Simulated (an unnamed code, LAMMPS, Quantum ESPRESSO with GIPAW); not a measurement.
# What 27Al NMR sees in a model silicon aluminium oxynitride glass

The model is a silicon aluminium oxynitride glass of 26 atoms, Si5Al2Ca4O11N4, relaxed by DFT.

```xyz
26
Lattice="7.2402 -0.0116 0.1160 -0.0116 7.0368 -0.1851 0.1160 -0.1851 6.8819" Properties=species:S:1:pos:R:3 pbc="T T T"
Si    6.6431    0.1768    3.3365
Si    1.9255    5.0465    5.7405
Si    1.2946    2.2813    2.0799
Si    2.3273    0.4149    4.0630
Si    3.5307    3.2653    3.8069
Al    6.1353    4.3046    1.9559
Al    1.6533    5.2320    2.2029
Ca    3.9795    6.8588    0.8228
Ca    0.4453    1.5567    6.0398
Ca    6.0617    4.9965    5.1014
Ca    3.5332    3.3415    0.4093
O     3.3680    4.2293    5.1789
O     2.9082    6.4115    2.7518
O     7.2382    2.9761    1.4680
O     2.1936    5.2207    0.4803
O     5.6487    0.6796    2.1554
O     0.7366    3.9680    5.4984
O     6.0996    0.2016    4.9231
O     2.1478    1.5855    0.8432
O     3.3650    1.7121    4.3839
O     5.2025    4.7833    0.5341
O     5.0353    3.6652    3.2929
N     7.1649    5.5726    2.8068
N     2.3448    3.5543    2.6367
N     0.8991    1.1951    3.3616
N     1.8812    6.6493    5.2761
```

Atoms are numbered through the whole cell, in this order.

```csv
atom,surroundings,further,mean bond (Å),bridge angle (°)
Al6,Al[4],"NO3; next 1 Al, 3 Si (an anion bridges three)",1.812,141
Al7,Al[4],"N2O2; next 1 Al, 5 Si (an anion bridges three)",1.827,131
```

Q: Estimate the NMR parameters of these atoms (PBE; GIPAW shieldings, PAW field gradients).

σ_iso holds no macroscopic shape term. C_Q is for 27Al.

```csv
atom,σ_iso (ppm),span (ppm),C_Q (MHz),η_Q
Al6,475.9,72.4,-9.10,0.70
Al7,469.5,92.1,-11.43,0.50
```

The shares of structural units belong to this one small cell, cooled at 100 K/ps, and are not those of a real glass; strain and the lack of motion tend to raise C_Q of tetrahedral and modifier sites. Non-bridging oxygen on aluminium is rare in real glasses unless modifiers are in large excess, and a fast quench makes more of it. In tests on four oxide crystals this set-up gave field gradients 4 to 9 % above those of a second PAW code at oxygen, and 6 % below at Al in corundum. The k mesh (2×2×2, shifted) is coarse and was not converged for this cell. The reference line of 27Al has a scatter of 4.0 ppm.

Source: calculation with the unnamed code and Quantum ESPRESSO with GIPAW.

Measured cost of this study's runs, whether or not they are used above (PBE, Ca4Al2Si5N4O11, 26 atoms, k-mesh 2×2×2), on shared hosts:

| program | run | cutoff | hardware | wall time |
| --- | --- | --- | --- | --- |
| unnamed code | SCF and fields at the nuclei | 420 eV | 4 threads of Arm Neoverse V1 | 9.7 s |

Each time is that of one step. Some steps read the files of earlier runs, which need not all be listed here.

[Logs are printed without paths, hosts, clocks, repeated set-up lines and the standing remarks that a program may print on its own settings, such as how far it seeks lower states.]

[Hosts, paths, dates, database ids (printed as entryN), source tags and the programs' standing remarks are cut or masked in the printed files.]

[Where a shifted k mesh is named, it is that of the shielding runs; field gradients and relaxations by the unnamed code can have run on the unshifted mesh.]

[This study's Quantum ESPRESSO runs used a patched development version (8.0dev).]
